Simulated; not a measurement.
Records of electronic-structure calculations.

HfGe2As4 monolayer in a perpendicular field. The cell holds 7 atoms: 4 As, 2 Ge and 1 Hf. Its edges and angles: a = 3.817 Å, b = 3.817 Å, c = 28.159 Å, α = 90.0°, β = 90.0°, γ = 120.0°. Vacuum lies along c. The calculation used plane-wave DFT, PBE-D3(BJ), built-in PAW (and 1 further level or step), with cutoff 420 eV, 12×12×1 k-mesh, smearing width 0.02585 eV, 1 layers, stack HfGe2As4 monolayer in one of its runs. The gap without field is none. The work function, upper face is 4.98 eV. The equivalent conductor thickness, atoms held is 12.3 Å. It took 4 runs, 3 min in all on 4 threads of Intel Xeon Platinum 8375C at 2.90GHz (Ice Lake), shared host (the runs of this entry). The induced dipole equals that of a perfect conductor 12.33 Å thick, while the outer atoms lie 10.16 Å apart. There is no gap over 0.03 eV, with or without the field. The program's warnings: xc potential rough in thin density. The main runs have no spin polarisation; a magnetic state could lie lower and would change these results. Spin-orbit coupling is left out, which matters for the bands of elements this heavy. The outer anions sit over the metal atoms, one of several polytypes of such layers and not the lowest for every compound.

[Hosts, paths, dates, database ids (printed as entryN), source tags and the programs' standing remarks are cut or masked in the printed files.]

[Maps of the electrostatic potential energy from the program leave out the sawtooth potential of an applied field or a dipole correction, so their vacuum need not be flat; planar profiles and work functions include it.]
